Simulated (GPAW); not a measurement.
# Screening of a field by CrSi2As4 monolayer

How does CrSi2As4 monolayer screen a perpendicular field?

Calculated with GPAW 26.7.0; GPAW, PAW setups; layer in a repeated cell with vacuum, relaxation of atoms and in-plane cell, in the first sound run; inputs show where later runs differ.

## 1. The structure

The cell holds 7 atoms: 4 As, 2 Si and 1 Cr. Cell: a = 3.630 Å, b = 3.630 Å, c = 26.408 Å, α = 90.0°, β = 90.0°, γ = 120.0°. Vacuum lies along c.

## 2. Relaxation

The atoms are relaxed first, since the surface dipole, and with it the work function, follows the positions of the outer layers.

run.py

```python
import json
import numpy as np
from ase import Atoms
from ase.filters import FrechetCellFilter
from ase.optimize import BFGS
from gpaw import GPAW, PW

slab = Atoms(
    ['As', 'Si', 'As', 'Cr', 'As', 'Si', 'As'],
    positions=[
        [0.00000, 0.00000, 9.00000],
        [-0.00000, 2.09578, 9.76197],
        [-0.00000, 2.09578, 11.99197],
        [0.00000, 0.00000, 13.20397],
        [-0.00000, 2.09578, 14.41597],
        [-0.00000, 2.09578, 16.64597],
        [0.00000, 0.00000, 17.40794]],
    cell=[[3.63, 0.0, 0.0], [-1.815, 3.14367, 0.0], [0.0, 0.0, 26.4079]],
    pbc=[True, True, True])

slab.calc = GPAW(mode=PW(600), xc='PBE', kpts={'size': (9, 9, 1), 'gamma': True},
                 occupations={'name': 'fermi-dirac', 'width': 0.05}, nbands='200%',
                 convergence={'density': 1e-05}, maxiter=200,
                 symmetry={'tolerance': 1e-3}, txt='slab.txt')
result = {}
# The in-plane cell is free; stress needs a cell that repeats along all three vectors
path = []
opt = BFGS(FrechetCellFilter(slab, mask=[1, 1, 0, 0, 0, 1]), maxstep=0.2)
opt.attach(lambda: path.append((slab.get_potential_energy(), slab.positions.tolist(), slab.get_forces().tolist())))
result['relaxed'] = bool(opt.run(fmax=0.02, steps=45))
result['path'] = path
result['cell'] = slab.cell.tolist()
print('in-plane lattice', slab.cell.cellpar().round(4)[[0, 1, 5]])
energy = slab.get_potential_energy()
fermi = slab.calc.get_fermi_level()
v = slab.calc.get_electrostatic_potential().mean((0, 1)) - fermi
n = slab.calc.get_pseudo_density().mean((0, 1))
L = slab.cell[2, 2]
z = np.arange(len(v)) * L / len(v)
low, high = slab.positions[:, 2].min(), slab.positions[:, 2].max()
below, above = np.interp([low - 6.8, high + 6.8], z, v)
slopes = [np.interp(x, z, np.gradient(v, z)) for x in (low - 6.8, high + 6.8)]
eps = np.array([[slab.calc.get_eigenvalues(k, s) for k in range(len(slab.calc.get_ibz_k_points()))]
                for s in range(slab.calc.get_number_of_spins())]) - fermi
top, bottom = eps[eps < 0].max(), eps[eps > 0].min()
dipole = slab.get_dipole_moment()[2]
print(f'energy {energy:.4f} eV, Fermi level {fermi:.4f} eV, dipole {dipole:.5f} e A')
print(f'potential 6.8 A off the faces, from the Fermi level: lower {below:.4f} eV, upper {above:.4f} eV')
print(f'slope of the potential there: lower {slopes[0]:.5f}, upper {slopes[1]:.5f} eV/A')
print(f'nearest levels on the mesh: {top:.4f} and {bottom:.4f} eV')
print('magnetic moment', round(slab.get_magnetic_moment(), 3))
result.update(energy=energy, fermi=fermi, dipole=dipole, below=below, above=above, slopes=slopes, edges=[top, bottom],
              z=z.tolist(), v=v.tolist(), n=n.tolist(), positions=slab.positions.tolist(),
              forces=slab.get_forces(apply_constraint=False).tolist(), moments=slab.get_magnetic_moments().tolist())
json.dump(result, open('result.json', 'w'))
```

Command:

```
OMP_NUM_THREADS=1 OPENBLAS_NUM_THREADS=1 python run.py
```

The program printed:

```text
Step          Energy          fmax
BFGS:    0      -36.752096        3.358868
BFGS:    1      -37.120065        2.947854
BFGS:    2      -37.890577        2.509050
BFGS:    3      -38.140741        2.473830
BFGS:    4      -38.526508        1.585288
BFGS:    5      -38.711049        0.977404
BFGS:    6      -38.835180        0.865430
BFGS:    7      -38.883570        0.581637
BFGS:    8      -38.918200        0.507477
BFGS:    9      -38.949023        0.444367
BFGS:   10      -38.969841        0.490892
BFGS:   11      -38.987989        0.580808
BFGS:   12      -39.010674        0.445527
BFGS:   13      -39.022918        0.165561
BFGS:   14      -39.025573        0.049748
BFGS:   15      -39.025871        0.003869
in-plane lattice [  3.5714   3.5714 120.    ]
energy -39.0247 eV, Fermi level 0.5652 eV, dipole 0.00080 e A
potential 6.8 A off the faces, from the Fermi level: lower 4.7551 eV, upper 4.7536 eV
slope of the potential there: lower 0.00046, upper 0.00053 eV/A
nearest levels on the mesh: -0.1713 and 0.1433 eV
magnetic moment 0.0
```

Run time: 35 min. Hardware: 1 thread of Arm Neoverse V1, shared host; peak memory 0.61 GiB.

This run has no spin polarisation, although Cr can carry a moment.

Numbers from this step:

```yaml
dipole_along_the_normal: 7.99e-4 e·Å
levels_nearest_the_fermi_level_on_the_mesh: -0.1713, 0.1433 eV from the Fermi level
```

The electrostatic potential energy of an electron (without an applied field's), less the Fermi level, planar mean oscillates, so the rows of the table below give means over windows of 1.76 Å about each position, cut where the curve ends. Its maxima inside the range that stand out by 2 % of the span (Å: eV): 8.9: -9.51, 10.7: 1.74, 12.5: -5.21, 13.9: -5.21, 15.8: 1.74, 17.5: -9.51. Its minima: 8.3: -15.0, 9.3: -11.8, 11.8: -13.7, 13.2: -11.3, 14.6: -13.7, 17.1: -11.8, 18.1: -15.0.

Electrostatic potential energy of an electron (without an applied field's), less the Fermi level, planar mean against z; means over each step:

| z (Å) | electrostatic potential energy of an electron (without an applied field's), less the Fermi level, planar mean (eV) |
| --- | --- |
| 0.88 | 4.75 |
| 2.64 | 4.76 |
| 4.40 | 4.75 |
| 6.16 | 4.48 |
| 7.92 | -6.76 |
| 9.68 | -6.35 |
| 11.44 | -6.06 |
| 13.20 | -7.58 |
| 14.96 | -6.10 |
| 16.72 | -6.30 |
| 18.48 | -6.83 |
| 20.24 | 4.47 |
| 22.00 | 4.75 |
| 23.76 | 4.75 |
| 25.52 | 4.75 |

The pseudo valence density, planar mean oscillates, so the rows of the table below give means over windows of 1 Å about each position, cut where the curve ends. Its maxima inside the range that stand out by 2 % of the span (Å: e/Å³): 7.9: 0.261, 8.8: 0.407, 11.4: 0.250, 12.3: 0.371, 13.2: 0.466, 14.1: 0.371, 15.0: 0.250, 17.6: 0.407, 18.5: 0.261. Its minima: 8.3: 0.188, 10.6: 0.131, 11.8: 0.170, 12.7: 0.361, 13.7: 0.361, 14.6: 0.170, 15.8: 0.131, 18.1: 0.188.

The pseudo valence density, planar mean by z; means over each step:

| z (Å) | pseudo valence density, planar mean (e/Å³) |
| --- | --- |
| 4 | 1.7e-5 |
| 5 | 2.7e-4 |
| 6 | 0.00454 |
| 7 | 0.0696 |
| 8 | 0.231 |
| 9 | 0.328 |
| 10 | 0.165 |
| 11 | 0.188 |
| 12 | 0.272 |
| 13 | 0.409 |
| 14 | 0.342 |
| 15 | 0.212 |
| 16 | 0.146 |
| 17 | 0.255 |
| 18 | 0.286 |
| 19 | 0.154 |
| 20 | 0.0146 |
| 21 | 8.7e-4 |
| 22 | 5.2e-5 |
| 23 | 3.3e-6 |

The relaxation lowered the energy of the cell by 2.29 eV (energies extrapolated to zero smearing; the optimiser's log prints free energies). The largest force left on a free atom is 0.0039 eV/Å.

## 3. Plane waves, PBE

The work function is the vacuum plateau of the electrostatic potential less the Fermi level; a dipole layer lets the two faces have plateaus of their own.

This step: GPAW, PAW setups; slab in vacuum (GPAW 26.7.0).

The cell differs from the one that the last finished run ended in (c 26.408 → 27.866 Å).

run.py, as its differences from that of step 2:

```diff
@@ -3,4 +3,2 @@
 from ase import Atoms
-from ase.filters import FrechetCellFilter
-from ase.optimize import BFGS
 from gpaw import GPAW, PW
@@ -11,24 +9,17 @@
         [0.00000, 0.00000, 9.00000],
-        [-0.00000, 2.09578, 9.76197],
-        [-0.00000, 2.09578, 11.99197],
-        [0.00000, 0.00000, 13.20397],
-        [-0.00000, 2.09578, 14.41597],
-        [-0.00000, 2.09578, 16.64597],
-        [0.00000, 0.00000, 17.40794]],
-    cell=[[3.63, 0.0, 0.0], [-1.815, 3.14367, 0.0], [0.0, 0.0, 26.4079]],
-    pbc=[True, True, True])
+        [0.00000, 2.06194, 10.14505],
+        [-0.00000, 2.06194, 12.53175],
+        [-0.00000, -0.00000, 13.93291],
+        [-0.00000, 2.06194, 15.33408],
+        [-0.00000, 2.06194, 17.72078],
+        [0.00000, 0.00000, 18.86583]],
+    cell=[[3.5714, 0.0, 0.0], [-1.7857, 3.09292, 0.0], [0.0, 0.0, 27.8658]],
+    pbc=[True, True, False])
 
-slab.calc = GPAW(mode=PW(600), xc='PBE', kpts={'size': (9, 9, 1), 'gamma': True},
+slab.calc = GPAW(mode=PW(400), xc='PBE', kpts={'size': (9, 9, 1), 'gamma': True},
                  occupations={'name': 'fermi-dirac', 'width': 0.05}, nbands='200%',
                  convergence={'density': 1e-05}, maxiter=200,
+                 poissonsolver={'dipolelayer': 'xy'},
                  symmetry={'tolerance': 1e-3}, txt='slab.txt')
 result = {}
-# The in-plane cell is free; stress needs a cell that repeats along all three vectors
-path = []
-opt = BFGS(FrechetCellFilter(slab, mask=[1, 1, 0, 0, 0, 1]), maxstep=0.2)
-opt.attach(lambda: path.append((slab.get_potential_energy(), slab.positions.tolist(), slab.get_forces().tolist())))
-result['relaxed'] = bool(opt.run(fmax=0.02, steps=45))
-result['path'] = path
-result['cell'] = slab.cell.tolist()
-print('in-plane lattice', slab.cell.cellpar().round(4)[[0, 1, 5]])
 energy = slab.get_potential_energy()
```

The program printed:

```text
energy -38.9895 eV, Fermi level 0.2877 eV, dipole 0.00058 e A
potential 6.8 A off the faces, from the Fermi level: lower 4.7583 eV, upper 4.7488 eV
slope of the potential there: lower -0.00005, upper 0.00005 eV/A
nearest levels on the mesh: -0.1713 and 0.1432 eV
magnetic moment 0.0
```

It took 75 s on 1 thread; peak memory 0.24 GiB.

Numbers from this step:

```yaml
dipole_along_the_normal: 5.79e-4 e·Å
levels_nearest_the_fermi_level_on_the_mesh: -0.1713, 0.1432 eV from the Fermi level
upper_work_function: 4.749 eV
lower_work_function: 4.758 eV
```

The electrostatic potential energy of an electron (without an applied field's), less the Fermi level, planar mean oscillates, so the rows of the table below give means over windows of 1.75 Å about each position, cut where the curve ends. Its maxima inside the range that stand out by 2 % of the span (Å: eV): 9.6: -9.54, 11.4: 1.75, 13.2: -5.25, 14.7: -5.25, 16.5: 1.75, 18.3: -9.55. Its minima: 9.1: -15.0, 10.1: -11.9, 12.6: -13.6, 13.9: -11.3, 15.3: -13.6, 17.8: -11.9, 18.8: -15.0.

Table of electrostatic potential energy of an electron (without an applied field's), less the Fermi level, planar mean by z; means over each step:

| z (Å) | electrostatic potential energy of an electron (without an applied field's), less the Fermi level, planar mean (eV) |
| --- | --- |
| 0.88 | 4.76 |
| 2.62 | 4.76 |
| 4.38 | 4.76 |
| 6.12 | 4.73 |
| 7.88 | 0.828 |
| 9.62 | -11.5 |
| 11.38 | -1.66 |
| 13.12 | -9.35 |
| 14.88 | -9.13 |
| 16.62 | -1.68 |
| 18.38 | -11.6 |
| 20.12 | 1.89 |
| 21.88 | 4.73 |
| 23.62 | 4.75 |
| 25.38 | 4.75 |
| 27.12 | 4.75 |

The pseudo valence density, planar mean oscillates, so the rows of the table below give means over windows of 1 Å about each position, cut where the curve ends. Its maxima inside the range that stand out by 2 % of the span (Å: e/Å³): 8.7: 0.258, 9.5: 0.406, 12.2: 0.249, 14.0: 0.454, 15.7: 0.249, 18.4: 0.406, 19.2: 0.258. Its minima: 8.9: 0.194, 11.1: 0.132, 12.6: 0.185, 15.3: 0.185, 16.7: 0.132, 19.0: 0.194.

The pseudo valence density, planar mean by z; means over each step:

| z (Å) | pseudo valence density, planar mean (e/Å³) |
| --- | --- |
| 5 | 3.6e-5 |
| 6 | 6.0e-4 |
| 7 | 0.0102 |
| 8 | 0.123 |
| 9 | 0.268 |
| 10 | 0.284 |
| 11 | 0.150 |
| 12 | 0.206 |
| 13 | 0.317 |
| 14 | 0.412 |
| 15 | 0.292 |
| 16 | 0.199 |
| 17 | 0.156 |
| 18 | 0.309 |
| 19 | 0.249 |
| 20 | 0.0954 |
| 21 | 0.00693 |
| 22 | 4.0e-4 |
| 23 | 2.4e-5 |

The potential is flat to 5.5e-5 eV/Å where it is read, so the vacuum is wide enough.

## 4. Field on

A uniform field along the normal polarises the slab; the atoms stay fixed, so this is the electronic response alone.

run.py, as its differences from that of step 3:

```diff
@@ -4,2 +4,3 @@
 from gpaw import GPAW, PW
+from gpaw.external import ConstantElectricField
 
@@ -22,2 +23,3 @@
                  poissonsolver={'dipolelayer': 'xy'},
+                 external=ConstantElectricField(-0.2, [0, 0, 1]),
                  symmetry={'tolerance': 1e-3}, txt='slab.txt')
```

The program printed:

```text
energy -39.0040 eV, Fermi level 0.2862 eV, dipole -0.14611 e A
potential 6.8 A off the faces, from the Fermi level: lower 3.5596 eV, upper 5.9538 eV
slope of the potential there: lower -0.00036, upper -0.00026 eV/A
nearest levels on the mesh: -0.1709 and 0.1429 eV
magnetic moment 0.0
```

Run time: 5.6 min. Hardware: 1 thread; peak memory 0.42 GiB.

Numbers from this step:

* dipole along the normal: -0.1461 e·Å
* levels nearest the Fermi level on the mesh: -0.1709, 0.1429 eV from the Fermi level
* potential below the slab, the applied field's own ramp left out: 3.560 eV from the Fermi level
* potential above the slab, the applied field's own ramp left out: 5.954 eV from the Fermi level

The electrostatic potential energy of an electron (without an applied field's), less the Fermi level, planar mean oscillates, so the rows of the table below give means over windows of 1.81 Å about each position, cut where the curve ends. Its maxima inside the range that stand out by 2 % of the span (Å: eV): 9.6: -10.4, 11.4: 1.26, 13.2: -5.39, 14.7: -5.11, 16.5: 2.24, 18.3: -8.72, 26.5: 5.95. Its minima: 9.1: -15.9, 10.1: -12.6, 12.6: -13.8, 13.9: -11.3, 15.3: -13.3, 17.8: -11.2, 18.8: -14.1.

Electrostatic potential energy of an electron (without an applied field's), less the Fermi level, planar mean against z; means over each step:

z (Å), electrostatic potential energy of an electron (without an applied field's), less the Fermi level, planar mean (eV) and a bar from the least value:
```
     0.91        3.7 ##########################
     2.71        3.6 ##########################
     4.52        3.6 ##########################
     6.33        3.5 ##########################
     8.14       -3.1 #############
     9.95      -10.4 
    11.76       -4.1 ###########
    13.57       -8.5 ####
    15.38       -6.9 ######
    17.20       -4.0 ############
    19.00       -7.2 ######
    20.81        5.5 #############################
    22.62        5.9 ##############################
    24.43        6.0 ##############################
    26.24        6.0 ##############################
```

The dipole is now -0.146 e Å, against 5.8e-4 in the run without a field.

## 5. Field on

run.py, as its differences from that of step 4:

```diff
@@ -23,3 +23,3 @@
                  poissonsolver={'dipolelayer': 'xy'},
-                 external=ConstantElectricField(-0.2, [0, 0, 1]),
+                 external=ConstantElectricField(-0.1, [0, 0, 1]),
                  symmetry={'tolerance': 1e-3}, txt='slab.txt')
```

The program printed:

```text
energy -38.9931 eV, Fermi level 0.2876 eV, dipole -0.07307 e A
potential 6.8 A off the faces, from the Fermi level: lower 4.1554 eV, upper 5.3528 eV
slope of the potential there: lower -0.00021, upper -0.00010 eV/A
nearest levels on the mesh: -0.1712 and 0.1432 eV
magnetic moment 0.0
```

Wall time 5.8 min (1 thread); peak memory 0.42 GiB.

This step gave:

| Quantity | Value |
| --- | --- |
| dipole along the normal | -0.07307 e·Å |
| levels nearest the Fermi level on the mesh | -0.1712, 0.1432 eV from the Fermi level |
| potential below the slab, the applied field's own ramp left out | 4.155 eV from the Fermi level |
| potential above the slab, the applied field's own ramp left out | 5.353 eV from the Fermi level |

The electrostatic potential energy of an electron (without an applied field's), less the Fermi level, planar mean oscillates, so the rows of the table below give means over windows of 1.75 Å about each position, cut where the curve ends. Its maxima inside the range that stand out by 2 % of the span (Å: eV): 9.6: -9.96, 11.4: 1.50, 13.2: -5.32, 14.7: -5.18, 16.5: 2.00, 18.3: -9.13, 26.5: 5.35. Its minima: 9.1: -15.4, 10.1: -12.2, 12.6: -13.7, 13.9: -11.3, 15.3: -13.4, 17.8: -11.5, 18.8: -14.5.

Electrostatic potential energy of an electron (without an applied field's), less the Fermi level, planar mean against z; means over each step:

z (Å), electrostatic potential energy of an electron (without an applied field's), less the Fermi level, planar mean (eV) and a bar from the least value:
```
     0.88        4.2 ############################
     2.62        4.2 ############################
     4.38        4.2 ############################
     6.12        4.1 ############################
     7.88        0.3 #####################
     9.62      -11.9 
    11.38       -1.9 #################
    13.12       -9.4 ####
    14.88       -9.0 #####
    16.62       -1.4 ##################
    18.38      -11.2 #
    20.12        2.5 #########################
    21.88        5.3 ##############################
    23.62        5.4 ##############################
    25.38        5.4 ##############################
    27.12        5.3 ##############################
```

The dipole is now -0.0731 e Å, against 5.8e-4 in the run without a field.

## 6. In a field

run.py, as its differences from that of step 5:

```diff
@@ -23,3 +23,3 @@
                  poissonsolver={'dipolelayer': 'xy'},
-                 external=ConstantElectricField(-0.1, [0, 0, 1]),
+                 external=ConstantElectricField(-0.05, [0, 0, 1]),
                  symmetry={'tolerance': 1e-3}, txt='slab.txt')
```

The program printed:

```text
energy -38.9903 eV, Fermi level 0.2877 eV, dipole -0.03652 e A
potential 6.8 A off the faces, from the Fermi level: lower 4.4545 eV, upper 5.0530 eV
slope of the potential there: lower -0.00013, upper -0.00003 eV/A
nearest levels on the mesh: -0.1713 and 0.1432 eV
magnetic moment 0.0
```

The job ended after 5.6 min (1 thread; peak memory 0.42 GiB).

## 7. Field on

run.py, as its differences from that of step 6:

```diff
@@ -23,3 +23,3 @@
                  poissonsolver={'dipolelayer': 'xy'},
-                 external=ConstantElectricField(-0.05, [0, 0, 1]),
+                 external=ConstantElectricField(0.05, [0, 0, 1]),
                  symmetry={'tolerance': 1e-3}, txt='slab.txt')
```

The program printed:

```text
energy -38.9903 eV, Fermi level 0.2877 eV, dipole 0.03652 e A
potential 6.8 A off the faces, from the Fermi level: lower 5.0530 eV, upper 4.4544 eV
slope of the potential there: lower 0.00003, upper 0.00013 eV/A
nearest levels on the mesh: -0.1713 and 0.1432 eV
magnetic moment 0.0
```

Elapsed: 5.6 min, on 1 thread; peak memory 0.42 GiB.

[end of part 1 of 2]

[Logs are printed without paths, hosts, clocks, repeated set-up lines and the standing remarks that a program may print on its own settings, such as how far it seeks lower states.]

[Hosts, paths, dates, database ids (printed as entryN), source tags and the programs' standing remarks are cut or masked in the printed files.]
